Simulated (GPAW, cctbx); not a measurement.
# Bonding in Be3AsN as X-rays see it

Question: by how much does bonding change the X-ray structure factors of Be3AsN, and what does a routine refinement make of it?

The cell comes from substitution in a known structure type and wasn't matched to any measured phase. All numbers below are calculated.

## 1. Find the equilibrium geometry

The density hangs on the geometry, so cell and atoms are relaxed first, with the symmetry held. The cutoff is set higher than for the density because stress converges slowly with plane waves.

Settings: GPAW 26.7.0, PBE, 900 eV, 7×7×2 k-points (along the axes of the calculation cell), Fermi–Dirac width 0.1 eV, BFGS to 0.03 eV/Å.

```text
cell
1.0
     3.035000000    0.000000000    0.000000000
    -1.517500000    2.628387100    0.000000000
     0.000000000    0.000000000   10.271000000
As N Be
2 2 6
Direct
0.000000000 0.000000000 0.500000000
0.000000000 0.000000000 0.000000000
0.666666667 0.333333333 0.750000000
0.333333333 0.666666667 0.250000000
0.000000000 0.000000000 0.750000000
0.000000000 0.000000000 0.250000000
0.333333333 0.666666667 0.422000000
0.666666667 0.333333333 0.922000000
0.666666667 0.333333333 0.578000000
0.333333333 0.666666667 0.078000000
```

```console
$ OMP_NUM_THREADS=1 mpirun -n 4 gpaw python run.py > gpaw.log
```

```text
BFGS:    0      -44.774109        5.231561
BFGS:    1      -46.627988        3.858202
BFGS:    2      -48.874337        2.393392
BFGS:    3      -49.326424        2.684633
...
BFGS:   14      -51.527528        0.428913
BFGS:   15      -51.551358        0.211651
BFGS:   16      -51.557052        0.028619
cell  3.4087 3.4087 10.8170  90.00 90.00 120.00
volume 108.844 A^3, largest force 0.014 eV/A, largest stress 0.42 GPa
```

The cell moved far, while the k-mesh and basis were chosen for the start, so the final shape may be somewhat biased.

After 16 steps the volume has changed by +32.8 % and the energy by -6.783 eV; the largest stress left is 0.42 GPa. It took 2.7 min on 4 cores of Arm Neoverse V2 (shared host), peak memory 1.3 GiB.

Relaxed structure: P6_3/mmc (no. 194), a = 3.4087 Å, b = 3.4087 Å, c = 10.8170 Å, α = 90.00°, β = 90.00°, γ = 120.00°.

| atom | mult. | x | y | z |
| --- | --- | --- | --- | --- |
| As1 | 2 | 0 | 0 | 1/2 |
| N1 | 2 | 2/3 | 1/3 | 3/4 |
| Be1 | 2 | 0 | 0 | 3/4 |
| Be2 | 4 | 1/3 | 2/3 | 0.3998 |

## 2. The all-electron density

X-rays see the whole electron density, so the PAW density is rebuilt with its core regions. Subtracting spherical free atoms from the same code cancels the cores and leaves the deformation density Δρ, the part due to bonding.

Settings: PBE, 550 eV, 8×8×2 k-points (along the axes of the calculation cell), Fermi–Dirac width 0.1 eV; primitive cell of 10 atoms.

```console
$ OMP_NUM_THREADS=1 mpirun -n 4 gpaw python run.py > gpaw.log
```

```text
|iter:   1|       0s |  -54.449392 | -0.15 |       |
|iter:   2|       1s |  -53.461894 | -1.87 | -0.76 |
|iter:   3|       2s |  -50.924393 | -0.69 | -0.81 |
...
|iter:   7|       4s |  -50.909115c| -5.58 | -2.86 |
|iter:   8|       4s |  -50.909114c| -6.38 | -3.68 |
|iter:   9|       5s |  -50.909114c| -8.26c| -4.34c|
```

```text
grid (40, 40, 120)  electrons 104.000  moved by bonding 1.965 e
deformation density beyond 0.5 A of the nuclei: max 0.325, min -0.070 e/A^3
atom        x       y       z   Voronoi charge  moment
As1    0.0000  0.0000  0.5000     -0.171       0.00
As2    0.0000  0.0000  0.0000     -0.171       0.00
N 3    0.6667  0.3333  0.7500     -0.369       0.00
N 4    0.3333  0.6667  0.2500     -0.369       0.00
Be5    0.0000  0.0000  0.7500      0.336       0.00
Be6    0.0000  0.0000  0.2500      0.336       0.00
Be7    0.3333  0.6667  0.3999      0.102       0.00
Be8    0.6667  0.3333  0.8999      0.102       0.00
Be9    0.6667  0.3333  0.6001      0.102       0.00
Be10   0.3333  0.6667  0.1001      0.102       0.00
mean inner potential of superposed free atoms 16.305 V
total magnetic moment 0.000 muB
```

Deformation density in a plane through the shortest contact of the N atom at the origin, in 0.01 e/Å³ (clipped at ±99); x from -1.6 to 3.2 Å, y from 2.4 down to -2.4 Å:

```text
  2  -1  -4  -7  -3   .  -3  -7  -4   0   2   1  -4   .  -5  -1
  2   0  -5  -6   .   .   .  -6  -4   0   2  -1   .   .   .  -6
  3   0  -4  -6   0   .   0  -6  -4   0   3   2  -4   .   .  -4
  3  -1  -2  -1   3   5   2  -1  -2  -1   3   7   6   3   0   1
  0  -2   1   7  12  14  12   7   0  -2   0   5   6   5   2   0
  .   4  11  17  16   .  16  17  11   4   .   4   0  -1  -2  -2
  .   .  22  30   .   .   .  30  21   .   .   .  -2  -4  -3  -3
  .   3  10  16  11   .  12  16  10   3   .   2  -2  -2  -2  -3
 -6  -5  -2   3   4   2   4   3  -2  -6  -6  -3  -1   0   0  -2
 -5  -5  -4  -2  -2  -1  -2  -2  -4  -5  -5  -3  -1   0   0  -1
 -4  -4  -4  -4  -3  -3  -3  -4  -4  -4  -4  -3  -3  -2  -2  -1
 -4  -4  -4  -3  -3  -3  -3  -3  -4  -4  -4  -3  -3  -3  -4   0
 -3  -4  -4  -4  -4  -4  -4  -4  -4  -4  -3  -3  -2  -1  -1   1
```

Atoms in or within 0.15 Å of the plane: As (2.7, 2.0), N (0.0, 0.0), Be (0.0, 2.0), Be (1.6, 0.0) Å. Dots mark points within about 0.45 Å of a nucleus; large values next to them are atomic features.

N gains most (-0.37 e) and Be loses most (+0.18 e), in averages over each element's sites, as electronegativity suggests. Such charges fall far short of formal ones, since overlapping free atoms already put density on their neighbours. Along the shortest contact from the N atom at the map's origin, N–Be at 1.62 Å, Δρ is +0.26 e/Å³ at the midpoint and highest, +0.32, 0.53 Å from N (points within 0.5 Å of a nucleus left out): a bond charge, the mark of covalency. At the midpoints of other shortest contacts it is +0.08 (As–Be, 2.25 Å), 0.00 (Be–Be, 2.55 Å) and -0.01 (As–N, 3.35 Å) e/Å³. Point values carry grid noise of about 0.01 e/Å³. The run needed 9 iterations, 9.9 s.

## 3. Structure factors

The Fourier components of Δρ, added to those of the free atoms, give the static X-ray structure factors; the Mott–Bethe relation turns them into the Fourier components V of the potential that fast electrons feel.

```text
static structure factors of the conventional cell: F in electrons, V (Mott-Bethe) in volts
   h  k  l      d  |F| table  |F| free   |F| DFT   change   |V| free  |V| DFT  change %
   0  0  2  5.4085    46.571    46.592    46.609    0.017     2.862    2.842     -0.7
   1  0  0  2.9520    49.876    49.950    49.749   -0.201     3.321    3.395      2.2
   1  0  1  2.8479    13.136    13.124    14.074    0.950     2.444    2.119    -13.3
   0  0  4  2.7042    60.570    60.548    61.420    0.872     4.457    4.188     -6.0
   1  0  2  2.5912    52.174    52.158    52.594    0.436     2.936    2.813     -4.2
   1  0  3  2.2841     0.951     0.907     1.154    0.248     0.428    0.482     12.7
   1  0  4  1.9940    51.531    51.491    51.299   -0.192     3.683    3.716      0.9
   0  0  6  1.8028    30.876    30.807    30.562   -0.245     0.041    0.075     81.1
   1  0  5  1.7450     5.805     5.805     5.854    0.049     0.802    0.796     -0.8
   1  1  0  1.7043    62.727    62.595    62.669    0.074     5.065    5.056     -0.2
   1  1  2  1.6255    37.421    37.310    36.984   -0.326     1.291    1.328      2.8
   1  0  6  1.5386    46.239    46.126    45.836   -0.290     2.524    2.553      1.1
   2  0  0  1.4760    40.215    40.092    39.648   -0.444     1.735    1.775      2.3
   2  0  1  1.4625     8.174     8.163     8.058   -0.106     1.091    1.101      0.9
```

The largest X-ray change is +0.95 e on 101, 7.2 % of |F|. For electrons V goes as (Z − F)/g², so a change of F counts against Z − F, which is small at low angle and wherever the atoms' terms cancel: |V| of 101 moves by -13.3 % (2.44 to 2.12 V) against +7.2 % in |F|. The last three rows still change by up to 0.44 e; the table stops while the angles are still low. The tabulated Hartree–Fock atoms differ from the free DFT atoms by up to 0.13 e, so the choice of reference atom matters too.

## 4. What a spherical-atom refinement makes of it

Routine crystallography fits spherical atoms. To see the bias, intensities are simulated from tabulated atoms plus the DFT change ΔF, so that bonding alone can misfit (4638 reflections of the full sphere, merged to the counts below, to 0.45 Å, 1.5 % proportional noise plus counting noise, assumed isotropic U as listed, Δρ smeared by the mean U) and refined with cctbx over different ranges.

```csv
range,data,R1,GooF,U As1 (true 0.0069),U N1 (true 0.0109),U Be1 (true 0.012),U Be2 (true 0.012),largest shift (Å),"Δρ max, min (e/Å³)"
all data,284,0.0049,1.64,0.0069,0.0110,0.0126,0.0124,0.0001,"0.35, -0.16"
"low resolution, d > 0.84",54,0.0065,3.20,0.0070,0.0118,0.0126,0.0120,0.0008,"0.26, -0.10"
"high order, d < 0.75",212,0.0037,0.99,0.0069,0.0109,0.0125,0.0124,0.0010,"0.08, -0.09"
"occupancies free, d > 0.7",88,0.0052,2.41,0.0069,0.0126,0.0125,0.0127,0.0012,"0.22, -0.09"
```

With all data GooF is 1.64, so the misfit of spherical atoms stands above the noise; the top residual peak lies 0.62 Å from N and 1.01 Å from Be. No U is off by more than 3 s.u. at low resolution. With As1 held at 1 and the scale free, the other occupancies refine to N1 1.030(0.009), Be1 0.990(0.028) and Be2 1.013(0.012), on sites that are all full: they absorb part of the misfit, and only ratios to the fixed site mean anything.

## 5. Answer

Bonding moves 1.97 e in the primitive cell of Be3AsN and changes the structure factors of the conventional cell in the table above by at most 0.95 e (101, 7.2 %). The shortest bond, N–Be, has Δρ = +0.26 e/Å³ at its midpoint, a covalent bond charge. With all data GooF is 1.64, so the misfit of spherical atoms stands above the noise. Limits: static density, frozen cores, no spin–orbit coupling.

[Outputs are excerpts: Python notices, other lines and further rows are left out; steps that failed or that the build refused (PBEsol, TPSS) are not shown.]

[Logs are printed without paths, hosts, clocks, repeated set-up lines and the standing remarks that a program may print on its own settings, such as how far it seeks lower states.]
